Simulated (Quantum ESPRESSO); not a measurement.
# Collinear magnetic orders of YbH3 with Quantum ESPRESSO

A self-consistent run ends on one state, which hangs on the start. Several orders of YbH3 are started in Quantum ESPRESSO and their energies compared.

Method: PBE with U = 4.8 eV on Yb f (atomic projectors); plane waves with SSSP 1.3 efficiency PBE potentials, no spin-orbit coupling, in Quantum ESPRESSO 7.5.

## (1) The starting structure

Symmetry: Fm-3m, No. 225, cubic system. The conventional cell has a = 5.210 Å, b = 5.210 Å, c = 5.210 Å, α = 90.00°, β = 90.00°, γ = 90.00°. Nearest to Yb lie 14 H at 2.26 to 2.60 Å. H has 4 Yb at 2.26 Å and 4 H at 2.26 Å nearest. Nearest to H lie 8 H at 2.26 Å and 6 Yb at 2.60 Å. Farther neighbours are not listed.

The cell comes from Materials Project 2023-11-01, a database of computed structures, and need not be the stable phase.

## (2) Run 1 (ferro +)

The signs are those of the starting moments on the seeded atoms, the atoms that are given a moment.

Input file pw.in:

```
&CONTROL
  calculation = 'scf'
  prefix = 'pwscf'
  outdir = './tmp'
  pseudo_dir = './pseudo'
  disk_io = 'nowf'
/
&SYSTEM
  ibrav = 0
  nat = 4
  ntyp = 2
  ecutwfc = 60
  ecutrho = 480
  nbnd = 22
  occupations = 'smearing'
  smearing = 'fd'
  degauss = 0.00999582
  nspin = 2
  starting_magnetization(1) = 0.0417
  starting_magnetization(2) = 0
/
&ELECTRONS
  conv_thr = 8d-09
  electron_maxstep = 150
  mixing_beta = 0.3
/
ATOMIC_SPECIES
Yb    173.0540 Yb.paw.z_24.atompaw.wentzcovitch.v1.2.upf
H       1.0080 H.pbe-rrkjus_psl.1.0.0.UPF
CELL_PARAMETERS angstrom
   0.0000000000    2.6049710000    2.6049710000
   2.6049710000    0.0000000000    2.6049710000
   2.6049710000    2.6049710000    0.0000000000
ATOMIC_POSITIONS crystal
Yb      0.0000000000    0.0000000000    0.0000000000
H       0.7500000000    0.7500000000    0.7500000000
H       0.2500000000    0.2500000000    0.2500000000
H       0.5000000000    0.5000000000    0.5000000000
K_POINTS automatic
10 10 10 0 0 0
HUBBARD {atomic}
U Yb-4f 4.8000
```

Launch:

```bash
$ OMP_NUM_THREADS=1 mpirun -n 4 pw.x -nk 4 -in pw.in > pw.out
```

Log:

```text
Program PWSCF v.7.5 starts

     file Yb.paw.z_24.atompaw.wentzcovitch.v1.2.upf: wavefunction(s)  6S 0P 5D 0D 4F 0F renormalized
     Message from routine setup:
     using ibrav=0 with symmetry is DISCOURAGED, use correct ibrav instead

     K-points division:     npool     =       4
     Subspace diagonalization in iterative solution of the eigenvalue problem:

     G-vector sticks info
     --------------------
     sticks:   dense  smooth     PW     G-vecs:    dense   smooth      PW
     Sum        1615     805    253                42255    15065    2637

     Using Slab Decomposition

     bravais-lattice index     =            0
     lattice parameter (alat)  =       6.9617  a.u.
     unit-cell volume          =     238.5807 (a.u.)^3
     number of atoms/cell      =            4
     number of atomic types    =            2
     number of electrons       =        27.00
     number of Kohn-Sham states=           22
     kinetic-energy cutoff     =      60.0000  Ry
     charge density cutoff     =     480.0000  Ry
     scf convergence threshold =      8.0E-09
     mixing beta               =       0.3000
     number of iterations used =            8  plain     mixing
     Exchange-correlation= PBE
                           (   1   4   3   4   0   0   0)
     Hubbard projectors: atomic
     Hubbard parameters of DFT+U (Dudarev formulation) in eV:
     U(Yb-4f) =  4.8000

     Internal variables: lda_plus_u =T, lda_plus_u_kind = 0

     Internal variables: orbital_resolved =F, hub_pot_fix =F, apply_U = F

     celldm(1)=   6.961723  celldm(2)=   0.000000  celldm(3)=   0.000000
     celldm(4)=   0.000000  celldm(5)=   0.000000  celldm(6)=   0.000000

     crystal axes: (cart. coord. in units of alat)
               a(1) = (   0.000000   0.707107   0.707107 )
               a(2) = (   0.707107   0.000000   0.707107 )
               a(3) = (   0.707107   0.707107   0.000000 )

     reciprocal axes: (cart. coord. in units 2 pi/alat)
               b(1) = ( -0.707107  0.707107  0.707107 )
               b(2) = (  0.707107 -0.707107  0.707107 )
               b(3) = (  0.707107  0.707107 -0.707107 )

     PseudoPot. # 1 for Yb read from file:
     Yb.paw.z_24.atompaw.wentzcovitch.v1.2.upf
     Pseudo is Projector augmented-wave + core cor, Zval = 24.0
     Generated using ATOMPAW code
     Shape of augmentation charge: BESSEL
     Using radial grid of 1117 points,  8 beta functions with:
                l(1) =   0
                l(2) =   0
                l(3) =   1
                l(4) =   1
                l(5) =   2
                l(6) =   2
                l(7) =   3
                l(8) =   3
     Q(r) pseudized with 0 coefficients

     PseudoPot. # 2 for H  read from file:
     H.pbe-rrkjus_psl.1.0.0.UPF
     Pseudo is Ultrasoft, Zval =  1.0
     Generated using "atomic" code by A. Dal Corso  v.5.1
     Using radial grid of  929 points,  2 beta functions with:
                l(1) =   0
                l(2) =   0
     Q(r) pseudized with 0 coefficients

     atomic species   valence    mass     pseudopotential
     Yb               24.00   173.05400     Yb( 1.00)
     H                 1.00     1.00800     H ( 1.00)

     Starting magnetic structure
     atomic species   magnetization
     Yb              0.042
     H               0.000

     48 Sym. Ops., with inversion, found

   Cartesian axes

     site n.     atom                  positions (alat units)
         1        Yb     tau(   1) = (   0.0000000   0.0000000   0.0000000  )
         2        H      tau(   2) = (   1.0606602   1.0606602   1.0606602  )
         3        H      tau(   3) = (   0.3535534   0.3535534   0.3535534  )
         4        H      tau(   4) = (   0.7071068   0.7071068   0.7071068  )

     number of k points=    47  Fermi-Dirac smearing, width (Ry)=  0.0100
                       cart. coord. in units 2pi/alat
        k(    1) = (   0.0000000   0.0000000   0.0000000), wk =   0.0010000
        k(    2) = (   0.0707107   0.0707107  -0.0707107), wk =   0.0080000
        k(    3) = (   0.1414214   0.1414214  -0.1414214), wk =   0.0080000
        k(    4) = (   0.2121320   0.2121320  -0.2121320), wk =   0.0080000
        k(    5) = (   0.2828427   0.2828427  -0.2828427), wk =   0.0080000
        [... 42 further k-points ...]

     Dense  grid:    42255 G-vectors     FFT dimensions: (  50,  50,  50)

     Smooth grid:    15065 G-vectors     FFT dimensions: (  36,  36,  36)

     Generating pointlists ...
     new r_m :   0.2526 (alat units)  1.7586 (a.u.) for type    1
     new r_m :   0.2526 (alat units)  1.7586 (a.u.) for type    2

     Initial potential from superposition of free atoms

     starting charge      26.9960, renormalised to      27.0000

     STARTING HUBBARD OCCUPATIONS:

     =================== HUBBARD OCCUPATIONS ===================
     ------------------------ ATOM    1 ------------------------
     Tr[ns(  1)] (up, down, total) =   7.00000  6.00000 13.00000
     Atomic magnetic moment for atom   1 =   1.00000
     [... lines left out ...]
     Number of occupied Hubbard levels =   13.0000

     Atomic wfc used for Hubbard projectors are NOT orthogonalized

     Starting wfcs are   35 randomized atomic wfcs
     Checking if some PAW data can be deallocated...

     Self-consistent Calculation

     iteration #  1     ecut=    60.00 Ry     beta= 0.30
     Davidson diagonalization with overlap
     ethr =  1.00E-02,  avg # of iterations =  6.6

     =================== HUBBARD OCCUPATIONS ===================
     ------------------------ ATOM    1 ------------------------
     Tr[ns(  1)] (up, down, total) =   6.98737  6.96720 13.95457
     Atomic magnetic moment for atom   1 =   0.02016
     [... lines left out ...]
     Number of occupied Hubbard levels =   13.9546

     total energy              =   -1014.52023750 Ry
     estimated scf accuracy    <       0.30224086 Ry

     total magnetization       =     0.06 Bohr mag/cell
     absolute magnetization    =     0.06 Bohr mag/cell

     iteration #  2     ecut=    60.00 Ry     beta= 0.30
     Davidson diagonalization with overlap
     ethr =  1.12E-03,  avg # of iterations =  2.1

     total energy              =   -1014.58354476 Ry
     estimated scf accuracy    <       0.43444505 Ry

     total magnetization       =     0.59 Bohr mag/cell
     absolute magnetization    =     0.59 Bohr mag/cell

     iteration #  3     ecut=    60.00 Ry     beta= 0.30
     Davidson diagonalization with overlap
     ethr =  1.12E-03,  avg # of iterations =  1.1

     total energy              =   -1014.64814671 Ry
     estimated scf accuracy    <       0.02754819 Ry

     total magnetization       =     0.14 Bohr mag/cell
     absolute magnetization    =     0.14 Bohr mag/cell

     [... further iterations left out ...]

     iteration # 19     ecut=    60.00 Ry     beta= 0.30
     Davidson diagonalization with overlap
     ethr =  6.90E-11,  avg # of iterations =  2.3

     total energy              =   -1014.65532700 Ry
     estimated scf accuracy    <       0.00000002 Ry

     total magnetization       =     0.04 Bohr mag/cell
     absolute magnetization    =     0.04 Bohr mag/cell

     iteration # 20     ecut=    60.00 Ry     beta= 0.30
     Davidson diagonalization with overlap
     ethr =  6.90E-11,  avg # of iterations =  2.4

     total energy              =   -1014.65532730 Ry
     estimated scf accuracy    <       0.00000002 Ry

     total magnetization       =     0.03 Bohr mag/cell
     absolute magnetization    =     0.03 Bohr mag/cell

     iteration # 21     ecut=    60.00 Ry     beta= 0.30
     Davidson diagonalization with overlap
     ethr =  6.55E-11,  avg # of iterations =  1.5

     total energy              =   -1014.65532720 Ry
     estimated scf accuracy    <       0.00000001 Ry

     total magnetization       =     0.03 Bohr mag/cell
     absolute magnetization    =     0.03 Bohr mag/cell

     iteration # 22     ecut=    60.00 Ry     beta= 0.30
     Davidson diagonalization with overlap
     ethr =  5.41E-11,  avg # of iterations =  2.1

     Magnetic moment per site  (integrated on atomic sphere of radius R)
     atom   1 (R=0.253)  charge= 20.4128  magn=  0.0279
     atom   2 (R=0.253)  charge=  1.3065  magn=  0.0009
     atom   3 (R=0.253)  charge=  1.3065  magn=  0.0009
     atom   4 (R=0.253)  charge=  1.0871  magn= -0.0001

     End of self-consistent calculation

     =================== HUBBARD OCCUPATIONS ===================
     ------------------------ ATOM    1 ------------------------
     Tr[ns(  1)] (up, down, total) =   6.84190  6.81600 13.65790
     Atomic magnetic moment for atom   1 =   0.02590
     [... lines left out ...]
     Number of occupied Hubbard levels =   13.6579

     [... lines left out ...]
     the Fermi energy is    10.9745 ev

!    total energy              =   -1014.65532731 Ry
     estimated scf accuracy    <          5.5E-09 Ry
     smearing contrib. (-TS)   =      -0.00671432 Ry
     internal energy E=F+TS    =   -1014.64861299 Ry

     The total energy is F=E-TS. E is the sum of the following terms:
     one-electron contribution =    -371.99940368 Ry
     hartree contribution      =     167.48100446 Ry
     xc contribution           =     -40.50324284 Ry
     ewald contribution        =    -283.31258472 Ry
     Hubbard energy            =       0.05798907 Ry
     one-center paw contrib.   =    -486.37237528 Ry

     total magnetization       =     0.03 Bohr mag/cell
     absolute magnetization    =     0.03 Bohr mag/cell

     convergence has been achieved in  22 iterations

=------------------------------------------------------------------------------=
   JOB DONE.
=------------------------------------------------------------------------------=
```

Elapsed: 60 s, on 4 MPI ranks of Arm Neoverse V2, shared host; peak memory 0.76 GiB.

Spin moment in the atom's sphere by atom:

| atom | spin moment in the atom's sphere (μB) |
| --- | --- |
| Yb1 | 0.0279 |
| H2 | 0.0009 |
| H3 | 0.0009 |
| H4 | -0.0001 |

Read from the output:

```yaml
smearing_term_ts: 0.09135 eV
magnetization: 0.031 μB
absolute_magnetization: 0.031 μB
final_state: non-magnetic
```

[end of part 1 of 2]

[Logs and program files are shortened in this print: banners, set-up blocks, solver, clock and traceback lines can be left out without a mark of their own.]

[Logs are printed without paths, hosts, clocks, repeated set-up lines and the standing remarks that a program may print on its own settings, such as how far it seeks lower states.]

[Hosts, paths, dates, database ids (printed as entryN), source tags and the programs' standing remarks are cut or masked in the printed files.]

[Where a cell is said to come from a database of computed structures, the database is the Materials Project.]
